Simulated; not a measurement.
### Phonons of LiV2 in the C11b ordering

Symmetry: I4/mmm, No. 139, tetragonal system. The conventional cell has a = 3.009 Å, b = 3.009 Å, c = 8.708 Å, α = 90.00°, β = 90.00°, γ = 90.00°. Li has 10 V at 2.68 to 2.73 Å nearest. V has 4 V at 2.40 Å and 5 Li at 2.68 to 2.73 Å nearest. Farther neighbours are not listed.

```
Li V
1.0
     3.00880    0.00000    0.00000
     0.00000    3.00880    0.00000
     1.50440    1.50440    4.35376
Li V
1 2
Direct
  0.00000 0.00000 0.00000
  0.68671 0.68671 0.62658
  0.31329 0.31329 0.37342
```

| Quantity | Value |
| --- | --- |
| method | DFT LDA, scalar-relativistic, plane waves, PAW |
| program | unnamed code |
| settings of one run | cutoff 420 eV, 8×8×8 k-mesh, Methfessel-Paxton occupations, smearing width 0.2 eV, 2×2×2 q-mesh |
| cost | 7 runs, 2 min in all on 4 threads of Arm Neoverse V2, shared host (the runs of this entry) |
| notes | The structure was built from a prototype and need not be the compound’s stable phase. This run has no spin polarisation, although V can carry a moment. The program’s warnings: vibrations at or below zero. The structure is a hand-built model. The structure was built by hand as an ordered model, and its stability against other phases was not tested. |
| phonon run of the rows without a label of their own | LDA, q 2×2×2, k 8×8×8 |
| softest mode on the q mesh | 71.7 cm⁻¹ at q = (0.5, 0.5, 0.5) |
| highest frequency, solved or plainly interpolated | 476 cm⁻¹ |

The solved wavevectors are stable, but 2.2 % of the interpolated modes are imaginary, so no scattering result was obtained. The two phonon runs disagree on stability; they share the q mesh, so the k mesh decides it.

[Logs are printed without paths, hosts, clocks, repeated set-up lines and the standing remarks that a program may print on its own settings, such as how far it seeks lower states.]

[Hosts, paths, dates, database ids (printed as entryN), source tags and the programs' standing remarks are cut or masked in the printed files.]
